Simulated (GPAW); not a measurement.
Records of electronic-structure calculations.

```
Li/Ag(100): work function by functional and basis
1.0
     2.89207    0.00000    0.00000
     0.00000    2.89207    0.00000
     0.00000    0.00000   26.14368
Ag Li
4 1
Direct
  0.50000 0.50000 0.34425
  0.00000 0.00000 0.42247
  0.50000 0.50000 0.50350
  0.00000 0.00000 0.58571
  0.50000 0.50000 0.65469
# method: GPAW, PAW setups; slab in vacuum (and 2 further levels or steps)
# program: GPAW 26.7.0
# settings of one run: mode pw, cutoff 400 eV, PBE, k mesh (11, 11), fermi-dirac smearing, smearing width 0.1 eV, nbands 300, dipole on, probe 6.8 Å
# cost: 9 runs, 1.9 h in all on 1 thread of Arm Neoverse V2, shared host (the runs of this entry)
# notes: The in-plane lattice was kept as typed, which isn’t the functional’s own and leaves some strain; spin-orbit coupling and temperature are left out.
# work function, upper and lower face: 2.989 and 4.236 eV
# dipole along the normal: 0.0577 e Å
```

[Logs are printed without paths, hosts, clocks, repeated set-up lines and the standing remarks that a program may print on its own settings, such as how far it seeks lower states.]

[Hosts, paths, dates, database ids (printed as entryN), source tags and the programs' standing remarks are cut or masked in the printed files.]
